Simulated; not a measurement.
# I(V) of Co(0001) / 3 layers graphene / Co(0001), part 2 of 3

How does Co(0001) / 3 layers graphene / Co(0001) conduct as the bias rises, and where does the voltage fall?

unnamed code; plane-wave DFT, PBE+D3(BJ), PAW files, collinear spin; relaxation of a short slab with its lowest layers held (the session's first sound run).

So far. Step 2 (Relaxing the junction's middle): The largest force component on a free atom ends at 0.013 eV/Å, under the tolerance of 0.03, after 7 steps.

### 3. The bias sweep

Bulk layers are now laid under and over the relaxed middle, so that the leads repeat exactly. The density is solved on a 9×9 mesh with one point along the slab's normal, since vacuum closes the cell; the transmission takes a finer 24×24 mesh, because tunnelling weighs small parts of the zone. The current is taken at 300 K, and the energy step of 0.036 eV resolves that Fermi function; the density is filled with the wider smearing of 0.1 eV, which the coarser mesh needs. The outer part of each lead acts as a reservoir.

This step: plane-wave DFT, PBE, PAW files, collinear spin; density and current solved under bias between two reservoirs (Landauer), middle relaxed in a short slab, bulk layers laid on.

System of this step: Co(0001) / 3 layers graphene / Co(0001). The cell holds 31 atoms: 25 Co and 6 C. Cell: a = 2.505 Å, b = 2.505 Å, c = 71.556 Å, α = 90.0°, β = 90.0°, γ = 120.0°. It derives from C and Co. Regions: left lead, 13 atoms (13 Co); barrier, 6 atoms (6 C); right lead, 12 atoms (12 Co). Vacuum lies along c.

Input file input.yaml:

```yaml
crystal:
  lattice:
    - [2.5054, 0.0, 0.0]
    - [-1.2527, 2.1697400466, 0.0]
    - [0.0, 0.0, 71.5560757689]
  atoms:
    - { symbol: Co, position: [0.0, 0.0, 0.0978253758], spin: 2.0 }
    - { symbol: Co, position: [0.3333333333, 0.6666666667, 0.1263994693], spin: 2.0 }
    - { symbol: Co, position: [0.0, 0.0, 0.1549735628], spin: 2.0 }
    - { symbol: Co, position: [0.3333333333, 0.6666666667, 0.1835476563], spin: 2.0 }
    - { symbol: Co, position: [0.0, 0.0, 0.2121217498], spin: 2.0 }
    - { symbol: Co, position: [0.3333333333, 0.6666666667, 0.2406958433], spin: 2.0 }
    - { symbol: Co, position: [0.0, 0.0, 0.2692699368], spin: 2.0 }
    - { symbol: Co, position: [0.3333333333, 0.6666666667, 0.2978440303], spin: 2.0 }
    - { symbol: Co, position: [0.0, 0.0, 0.3264181238], spin: 2.0 }
    - { symbol: Co, position: [0.3333333333, 0.6666666667, 0.3549922173], spin: 2.0 }
    - { symbol: Co, position: [0.0, 0.0, 0.3835663108], spin: 2.0 }
    - { symbol: Co, position: [0.3333333333, 0.6666666667, 0.4115528486], spin: 2.0 }
    - { symbol: Co, position: [0.0, 0.0, 0.4385142297], spin: 2.0 }
    - { symbol: C, position: [0.0, 0.0, 0.4677748188] }
    - { symbol: C, position: [0.3333333333, 0.6666666667, 0.4674982998] }
    - { symbol: C, position: [0.0, 0.0, 0.5139700635] }
    - { symbol: C, position: [0.6666666667, 0.3333333333, 0.5139721839] }
    - { symbol: C, position: [0.0, 0.0, 0.560253007] }
    - { symbol: C, position: [0.3333333333, 0.6666666667, 0.5605196285] }
    - { symbol: Co, position: [0.0, 0.0, 0.589513039], spin: 2.0 }
    - { symbol: Co, position: [0.3333333333, 0.6666666667, 0.6164336892], spin: 2.0 }
    - { symbol: Co, position: [0.0, 0.0, 0.6450077827], spin: 2.0 }
    - { symbol: Co, position: [0.3333333333, 0.6666666667, 0.6735818762], spin: 2.0 }
    - { symbol: Co, position: [0.0, 0.0, 0.7021559697], spin: 2.0 }
    - { symbol: Co, position: [0.3333333333, 0.6666666667, 0.7307300632], spin: 2.0 }
    - { symbol: Co, position: [0.0, 0.0, 0.7593041567], spin: 2.0 }
    - { symbol: Co, position: [0.3333333333, 0.6666666667, 0.7878782502], spin: 2.0 }
    - { symbol: Co, position: [0.0, 0.0, 0.8164523437], spin: 2.0 }
    - { symbol: Co, position: [0.3333333333, 0.6666666667, 0.8450264372], spin: 2.0 }
    - { symbol: Co, position: [0.0, 0.0, 0.8736005307], spin: 2.0 }
    - { symbol: Co, position: [0.3333333333, 0.6666666667, 0.9021746242], spin: 2.0 }
magnetization:
  spin_polarized: true
kpoints:
  mp_grid: { grid: [9, 9, 1] }
hamiltonian:
  xc: pbe
scf:
  occupations: { method: fermi_dirac, width: 0.1 }
  max_iter: 80
output:
  current_voltage:
    leads: [[4, 6], [25, 27]]
    bias: [0.25, 0.5, 1.0]
    kmesh: [24, 24]
    de: 0.036
    electrode_ends: [12, 19]
  write_potential: true
  write_density: true
  volumetric_format: npy
  elf: true
```

On the command line:

```
> dft run input.yaml --threads 4 --pin off --max-ram 15360MiB --backend cpu --events-out ev --progress --plain --runs-dir out
```

Numbers of over 12 decimals in the logs are rounded to 6 here.

What it wrote:

```text
[...]
Crystal: 31 atoms, lattice volume = 388.984 Å³
Basis set: ecut = 420 eV, 7565 PW (Γ)
Bands: 300, of which v1, the nominal top of the filled ones, is band 225 counted from 1 (224 counted from 0)
Symmetry: 6 space group operations
[...]
k-points: 12 of 81 (time reversal used)
[...]
Starting moments: Σ|m| = 50 μB on 25 of 31 sites
[...]
SCF iter   1: F=—  HF=-129649.816386 eV  |F-HF|=—  |Δ(HF+E_count)|=         —  Δρ=6.54e-2 (↑4.77e-2 ↓6.54e-2)  dr2=5.49e1  dr2_m=1.15e0  M=43.797 μB ∫|m|=45.703 μB  β_m=0.30  ethr=3.10e-3  ⟨swp⟩=6.3  Hψ=28113  notcnv=0  defer=425
[...]
SCF iter  17: F=-129656.692115 eV  HF=-129656.692115 eV  |F-HF|=2.32e-8  |Δ(HF+E_count)|=   1.68e-8  Δρ=1.26e-6 (↑8.35e-7 ↓1.26e-6)  dr2=2.32e-8  dr2_m=9.06e-10  M=39.441 μB ∫|m|=43.995 μB  ethr=1.02e-11  ⟨swp⟩=11.5  Hψ=39297  notcnv=0
SCF 1 converged in 17 iterations: F = -129656.692115 eV  dr2 = 2.32e-8
[...]
bias +0 V, iteration  1: dr2 1.74e-1 eV, mean Fermi level 13.3185 eV
bias +0 V, iteration  2: dr2 6.67e-2 eV, mean Fermi level 13.3195 eV
bias +0 V, iteration  3: dr2 6.95e-3 eV, mean Fermi level 13.3185 eV
bias +0 V, iteration  4: dr2 2.27e-3 eV, mean Fermi level 13.3231 eV
bias +0 V, iteration  5: dr2 1.44e-3 eV, mean Fermi level 13.3185 eV
bias +0 V, iteration  6: dr2 2.07e-4 eV, mean Fermi level 13.3190 eV
bias +0 V, iteration  7: dr2 4.29e-5 eV, mean Fermi level 13.3192 eV
bias +0 V, iteration  8: dr2 1.83e-5 eV, mean Fermi level 13.3201 eV
bias +0 V, iteration  9: dr2 1.46e-6 eV, mean Fermi level 13.3203 eV
bias +0 V, iteration 10: dr2 4.16e-6 eV, mean Fermi level 13.3203 eV
bias +0 V, iteration 11: dr2 1.80e-6 eV, mean Fermi level 13.3203 eV
bias +0 V, iteration 12: dr2 6.68e-7 eV, mean Fermi level 13.3203 eV
bias +0 V, iteration 13: dr2 4.55e-8 eV, mean Fermi level 13.3203 eV
bias +0.25 V, iteration  1: dr2 3.61e2 eV, mean Fermi level 13.3135 eV
bias +0.25 V, iteration  2: dr2 1.06e2 eV, mean Fermi level 13.3179 eV
bias +0.25 V, iteration  3: dr2 1.85e-1 eV, mean Fermi level 13.3166 eV
bias +0.25 V, iteration  4: dr2 1.14e-1 eV, mean Fermi level 13.3157 eV
bias +0.25 V, iteration  5: dr2 3.92e-2 eV, mean Fermi level 13.3243 eV
bias +0.25 V, iteration  6: dr2 1.61e-2 eV, mean Fermi level 13.3195 eV
bias +0.25 V, iteration  7: dr2 1.75e-3 eV, mean Fermi level 13.3196 eV
bias +0.25 V, iteration  8: dr2 4.06e-3 eV, mean Fermi level 13.3180 eV
bias +0.25 V, iteration  9: dr2 5.82e-4 eV, mean Fermi level 13.3184 eV
bias +0.25 V, iteration 10: dr2 7.13e-4 eV, mean Fermi level 13.3181 eV
bias +0.25 V, iteration 11: dr2 1.87e-4 eV, mean Fermi level 13.3182 eV
bias +0.25 V, iteration 12: dr2 1.60e-5 eV, mean Fermi level 13.3182 eV
bias +0.25 V, iteration 13: dr2 9.28e-6 eV, mean Fermi level 13.3183 eV
bias +0.25 V, iteration 14: dr2 6.01e-6 eV, mean Fermi level 13.3183 eV
bias +0.25 V, iteration 15: dr2 5.87e-7 eV, mean Fermi level 13.3183 eV
bias +0.25 V, iteration 16: dr2 8.29e-7 eV, mean Fermi level 13.3183 eV
bias +0.25 V, iteration 17: dr2 4.48e-7 eV, mean Fermi level 13.3183 eV
bias +0.25 V, iteration 18: dr2 6.95e-8 eV, mean Fermi level 13.3183 eV
bias +0.5 V, iteration  1: dr2 4.38e-3 eV, mean Fermi level 13.3163 eV
bias +0.5 V, iteration  2: dr2 2.01e-4 eV, mean Fermi level 13.3189 eV
bias +0.5 V, iteration  3: dr2 4.57e-5 eV, mean Fermi level 13.3187 eV
bias +0.5 V, iteration  4: dr2 2.99e-5 eV, mean Fermi level 13.3189 eV
bias +0.5 V, iteration  5: dr2 2.01e-5 eV, mean Fermi level 13.3187 eV
bias +0.5 V, iteration  6: dr2 8.89e-6 eV, mean Fermi level 13.3190 eV
bias +0.5 V, iteration  7: dr2 8.68e-7 eV, mean Fermi level 13.3188 eV
bias +0.5 V, iteration  8: dr2 1.44e-7 eV, mean Fermi level 13.3188 eV
bias +0.5 V, iteration  9: dr2 1.17e-8 eV, mean Fermi level 13.3188 eV
bias +1 V, iteration  1: dr2 5.01e-3 eV, mean Fermi level 13.3171 eV
bias +1 V, iteration  2: dr2 9.60e-4 eV, mean Fermi level 13.3212 eV
bias +1 V, iteration  3: dr2 5.01e-5 eV, mean Fermi level 13.3204 eV
bias +1 V, iteration  4: dr2 5.12e-5 eV, mean Fermi level 13.3205 eV
bias +1 V, iteration  5: dr2 2.73e-5 eV, mean Fermi level 13.3206 eV
bias +1 V, iteration  6: dr2 8.97e-6 eV, mean Fermi level 13.3206 eV
bias +1 V, iteration  7: dr2 3.76e-6 eV, mean Fermi level 13.3207 eV
bias +1 V, iteration  8: dr2 1.18e-6 eV, mean Fermi level 13.3206 eV
bias +1 V, iteration  9: dr2 3.50e-7 eV, mean Fermi level 13.3207 eV
bias +1 V, iteration 10: dr2 1.69e-7 eV, mean Fermi level 13.3206 eV
bias +1 V, iteration 11: dr2 3.16e-8 eV, mean Fermi level 13.3206 eV
transmission: 612 of 6100 steps passed
transmission: 1220 of 6100 steps passed
[...]
transmission: 6100 of 6100 steps passed
[...]
SCF converged after 17 iterations
Magnetization: 39.4406 μB (244.2203 up, 204.7797 down)
Absolute magnetization: 44.0096 μB (∫|ρ↑−ρ↓|, with the PAW one-centre terms)
[...]
Per-site moments (μB) at R_I (Å): [(1.771774, 1.033141), (1.690280, 1.033141), (1.651497, 1.033141), (1.660089, 1.033141), (1.656090, 1.033141), (1.653592, 1.033141), (1.657647, 1.033141), (1.661171, 1.033141), (1.655152, 1.033141), (1.662024, 1.033141), (1.644491, 1.019032), (1.620955, 0.994660), (1.522333, 0.863681), (-0.031745, 0.596734), (0.032313, 0.596734), (-0.00228713, 0.596679), (0.000779134, 0.596679), (-0. [...]
Free energy (F): -129656.692115 eV
[...]
Internal energy: -129655.875685 eV  (E = F + TS)
E sigma→0 (E₀):  -129656.283900 eV
Entropy (-TS):   -0.816430 eV (-26.336 meV/atom)
Fermi energy:    13.315746 eV
[...]
--- Band table (eV; the first three rows and the last of 24) ---
  k-point 0 ↑: bands = [... 221 lower, 11.7627, 11.8705, 11.8705, 11.9084, 11.9187, 11.9187, 12.0143, 12.0143, ... 71 higher]
  k-point 1 ↑: bands = [... 221 lower, 11.5643, 11.6587, 11.6800, 11.6846, 11.7194, 11.7870, 11.8267, 11.8325, ... 71 higher]
  k-point 2 ↑: bands = [... 221 lower, 11.7037, 11.7091, 11.7310, 11.7613, 11.7860, 11.8651, 11.8854, 11.9049, ... 71 higher]
  k-point 11 ↓: bands = [... 221 lower, 14.2196, 14.2224, 14.2427, 14.2476, 14.2595, 14.2681, 14.2726, 14.2745, ... 71 higher]
--- Current–voltage curve ---
  leads      : [4, 6] from 7.00 to 27.45 and [25, 27] from 44.11 to 64.56 Å, reservoirs outside 20.01 and 51.54
  electrodes : end at 31.38 and 42.18 Å
  density    : 323 bands, filled at a thermal energy of 1.000e-1 eV; current at 300 K
  bias (V)   current (A)   every other point   every other energy   edges, levels   drop (V)   electrons moved   misfit (meV)   iterations
        +0      0.0000e0            0.0000e0             0.0000e0        0.0000e0     +0.000            0.00e0           21.9   13
     +0.25     8.2762e-9           8.0563e-9            8.2196e-9       3.1806e-9     +0.250           1.47e-3           22.0   18
      +0.5     1.6976e-8           1.5170e-8            1.6890e-8       1.8437e-9     +0.499           2.19e-3           22.1   9
        +1     4.8029e-8           3.3082e-8            4.8951e-8       3.1136e-8     +0.998           3.40e-3           22.3   11
  At 0 V the conductance is 3.5093e-8 S, 6.4556e11 S/m².
  At 0.25, 0.5, 1 V, more electrons lie in bound states, which couple to no lead and are filled by their side, than have moved since 0 V: before a thin film that holds them the field can be low. See output.current_voltage.electrode_ends.
```

Run time: 45 min. Hardware: 4 threads of Arm Neoverse V1, shared host; peak memory 5 GiB; 2.8 h of CPU time.

Numbers from this step:

```yaml
free_energy: -129656.6921 eV
energy_at_zero_smearing: -129656.2839 eV
fermi_energy: 13.32 eV
magnetization: 39.44 μB
absolute_magnetization: 44.01 μB
conductance_at_0_v: 6.46e11 S/m²
conductance_at_0_v_per_cell: 4.53e-4 G₀
current_at_0p25_v: 8.28e-9 A
voltage_drop_at_0p25_v: 0.2495 V
current_at_0p5_v: 1.70e-8 A
voltage_drop_at_0p5_v: 0.4990 V
current_at_1_v: 4.80e-8 A
voltage_drop_at_1_v: 0.9980 V
cell_area: 5.436 Å²
i_v_at_the_lowest_positive_bias_per_cell: 4.27e-4 G₀
```

Cell area 5.436 Å². Current through one cell against bias:

```tsv
bias (V)	I (nA)	current ampere up (nA)	current_ampere down (nA)
0.000	0	0	0
0.250	8.28	4.43	3.85
0.500	17.0	8.51	8.47
1.000	48.0	19.1	29.0
```

Curves for up to five of the biases; the window between the two Fermi levels is ±V/2. The transmission per spin, zone mean, spin up by energy, zero at the mean Fermi level; read off at these points:

```tsv
energy (eV)	0 V	0.25 V	0.5 V	1 V
-0.792	-	-	-	3.4e-4
-0.684	-	-	-	3.8e-4
-0.576	-	-	-	3.8e-4
-0.468	-	-	4.3e-4	4.3e-4
-0.324	-	4.3e-4	4.4e-4	5.0e-4
-0.216	4.9e-4	5.0e-4	4.0e-4	5.8e-4
-0.180	5.9e-4	4.7e-4	4.2e-4	5.9e-4
-0.108	4.9e-4	4.6e-4	4.9e-4	8.3e-4
0.000	4.6e-4	4.6e-4	4.4e-4	4.0e-4
0.108	4.4e-4	4.4e-4	4.4e-4	3.9e-4
0.216	4.3e-4	4.3e-4	4.3e-4	4.1e-4
0.324	-	4.2e-4	4.2e-4	4.3e-4
0.468	-	-	4.1e-4	4.1e-4
0.576	-	-	-	4.1e-4
0.684	-	-	-	4.1e-4
0.792	-	-	-	4.7e-4
```

Curves for up to five of the biases; the window between the two Fermi levels is ±V/2. Table of transmission per spin, zone mean, spin down by energy, zero at the mean Fermi level; read off at these points:

```tsv
energy (eV)	0 V	0.25 V	0.5 V	1 V
-0.792	-	-	-	1.4e-4
-0.684	-	-	-	5.8e-5
-0.576	-	-	-	1.2e-4
-0.468	-	-	3.0e-4	1.3e-4
-0.324	-	6.0e-4	6.4e-4	3.0e-4
-0.252	0.00105	3.6e-4	4.3e-4	2.4e-4
-0.216	6.7e-4	5.1e-4	2.9e-4	2.5e-4
-0.180	0.00188	2.6e-4	3.2e-4	2.8e-4
-0.108	5.4e-4	3.2e-4	3.9e-4	2.2e-4
-0.072	0.00121	4.2e-4	3.3e-4	2.8e-4
0.000	5.5e-4	4.3e-4	3.4e-4	2.4e-4
0.108	5.5e-4	3.5e-4	2.7e-4	2.0e-4
0.144	7.6e-4	3.2e-4	2.8e-4	4.1e-4
0.216	4.1e-4	2.8e-4	4.0e-4	1.8e-4
0.324	-	0.00104	4.5e-4	4.2e-4
0.468	-	-	2.8e-4	0.00185
0.576	-	-	-	6.8e-4
0.684	-	-	-	7.8e-4
0.792	-	-	-	8.9e-4
```

The open channels of the leads at 0 V, zone mean by energy, zero at the Fermi level:

```tsv
energy (eV)	channels left up	channels_left down	channels right up	channels_right down
-0.288	0.531	1.23	0.531	1.21
-0.252	0.531	1.26	0.531	1.26
-0.216	0.552	1.29	0.531	1.27
-0.180	0.594	1.27	0.594	1.27
-0.144	0.562	1.29	0.562	1.29
-0.108	0.583	1.28	0.583	1.28
-0.072	0.583	1.23	0.583	1.23
-0.036	0.583	1.30	0.583	1.30
0.000	0.583	1.26	0.583	1.28
0.036	0.583	1.32	0.583	1.32
0.072	0.573	1.27	0.573	1.27
0.108	0.573	1.31	0.573	1.31
0.144	0.562	1.31	0.562	1.31
0.180	0.542	1.26	0.542	1.24
0.216	0.562	1.24	0.562	1.24
0.252	0.604	1.24	0.604	1.24
0.288	0.604	1.20	0.604	1.20
```

Hartree potential energy less that at 0 V, planar mean against z:

```tsv
z (Å)	0.25 V (eV)	0.5 V (eV)	1 V (eV)
0.0	-0.0016	-6.0e-4	-0.0018
2.5	0.0574	0.118	0.238
5.0	0.113	0.229	0.461
7.5	0.123	0.248	0.500
10.0	0.123	0.249	0.501
12.5	0.123	0.249	0.500
15.0	0.123	0.249	0.500
17.5	0.123	0.248	0.500
20.0	0.123	0.248	0.5
22.5	0.123	0.248	0.500
25.0	0.123	0.248	0.500
27.5	0.123	0.248	0.500
30.0	0.122	0.246	0.496
32.5	0.115	0.233	0.469
35.0	0.0449	0.0711	0.125
37.5	-0.0388	-0.122	-0.297
40.0	-0.116	-0.236	-0.473
42.5	-0.127	-0.251	-0.499
45.0	-0.127	-0.251	-0.499
47.5	-0.127	-0.251	-0.499
50.0	-0.127	-0.251	-0.499
52.5	-0.126	-0.250	-0.497
55.0	-0.127	-0.250	-0.498
57.5	-0.127	-0.252	-0.500
60.0	-0.127	-0.252	-0.500
62.5	-0.127	-0.252	-0.499
65.0	-0.127	-0.252	-0.501
67.5	-0.0964	-0.190	-0.386
70.0	-0.0383	-0.0739	-0.151
```

Spin density in the ca plane at fractional y = 0.000, with atoms of Co and C within 0.2 Å of it.

Values in e/Å³, 5 rows by 16 columns, each cell a mean:
```
 0.0  0.0  0.0  0.0  0.0  0.0  0.0  0.0  0.2  1.3  0.0  0.0  0.2  1.4  0.0  0.0
 0.0  0.0  0.0  0.0  0.0  0.0  0.0  0.0  0.0  0.1  0.0  0.1  0.0  0.1  0.0  0.1
 0.0  0.0  0.0  0.0  0.0  0.0  0.0  0.0  0.0  0.0  0.0  0.1  0.0  0.0  0.0  0.1
 0.0  0.0  0.0  0.0  0.0  0.0  0.0  0.0  0.1  0.3  0.0  0.0  0.1  0.3  0.0  0.0
-0.1  0.0  0.0  0.0  0.0  0.0  0.0 -0.1  0.2  2.5  0.0  0.0  0.3  2.6  0.0  0.0
```
Columns run along c (16.0 Å, from fractional 0.46 to 0.69 of the cell), rows up along a (2.5 Å). Atoms in or near the plane, at fractional coordinates: C at (0.47, 0.00), C at (0.51, 0.00), C at (0.56, 0.00), Co at (0.59, 0.00), Co at (0.65, 0.00).

Electrostatic potential energy in the ca plane at fractional y = 0.000, with atoms of Co and C within 0.2 Å of it. With pseudopotentials it is smooth inside the atoms' cores, unlike the true potential.

Ten even steps from '0' (-54 eV) to '9' (17 eV), each cell a mean:
```
99999962015899999620158720489999720489999830
99889985347998899743479865799999965799999965
98778998779987789987899988899999988899999988
98657999999986579999999988899999988899999987
98668999889986679988899988899999988899999988
99889986458998889864689877899999977899999986
99999973125999999621268732599999832589999841
99999961004899999510158600389999710289999710
```
Columns run along c (16.0 Å, from fractional 0.34 to 0.56 of the cell; values clipped at the 3rd and 97th percentile), rows up along a (2.5 Å). Atoms in or near the plane, at fractional coordinates: Co at (0.38, 0.00), Co at (0.44, 0.00), C at (0.47, 0.00), C at (0.51, 0.00), C at (0.56, 0.00).

ELF of down spins in the ca plane at fractional y = 0.000, with atoms of Co and C within 0.2 Å of it. It is the smooth field of the valence electrons, not physical close to the nuclei.

Ten even steps from '0' (0.02) to '9' (0.97), each cell a mean:
```
24334315972243332269713642663014642564004752
32112312431232123134312677762004677763003677
31111221112311112211112467741002577752002577
21111233233211112333322355530002455541001355
21111232222311112322212466631002566642001466
32112321221321123222212578752003678762003678
33223314862233233158513654663014654663004664
24444317993244342289823720573015620364004630
```
Columns run along c (16.0 Å, from fractional 0.34 to 0.56 of the cell), rows up along a (2.5 Å). Atoms in or near the plane, at fractional coordinates: Co at (0.38, 0.00), Co at (0.44, 0.00), C at (0.47, 0.00), C at (0.51, 0.00), C at (0.56, 0.00).

The biased cycles converged, and the potential of a lead differs from one period to the next by at most 22 meV, within some hundredths of an eV as wanted.

By hand: at 1 V the transmission averages 4.9e-4 per spin between −V/2 and V/2, so I ≈ G0 T V = 7.748×10⁻⁵ S × 4.9e-4 × 1 V = 3.8e-8 A, against 4.8e-8 A from the program's sum. The plain mean is rough: it gives the window sharp edges and knows nothing of levels between the steps.

### 4. Differences of the sweep

This step: plane-wave DFT, PBE, PAW files, collinear spin; density and current solved under bias between two reservoirs (Landauer), differences of the sweep.

The dI/dV by differences by bias:

```tsv
bias (V)	dI/dV by differences (G0 a cell)
0.125	4.3e-4
0.375	4.5e-4
0.750	8.0e-4
```

(Continued in part 3 of 3.)

[Logs are printed without paths, hosts, clocks, repeated set-up lines and the standing remarks that a program may print on its own settings, such as how far it seeks lower states.]

[Hosts, paths, dates, database ids (printed as entryN), source tags and the programs' standing remarks are cut or masked in the printed files.]
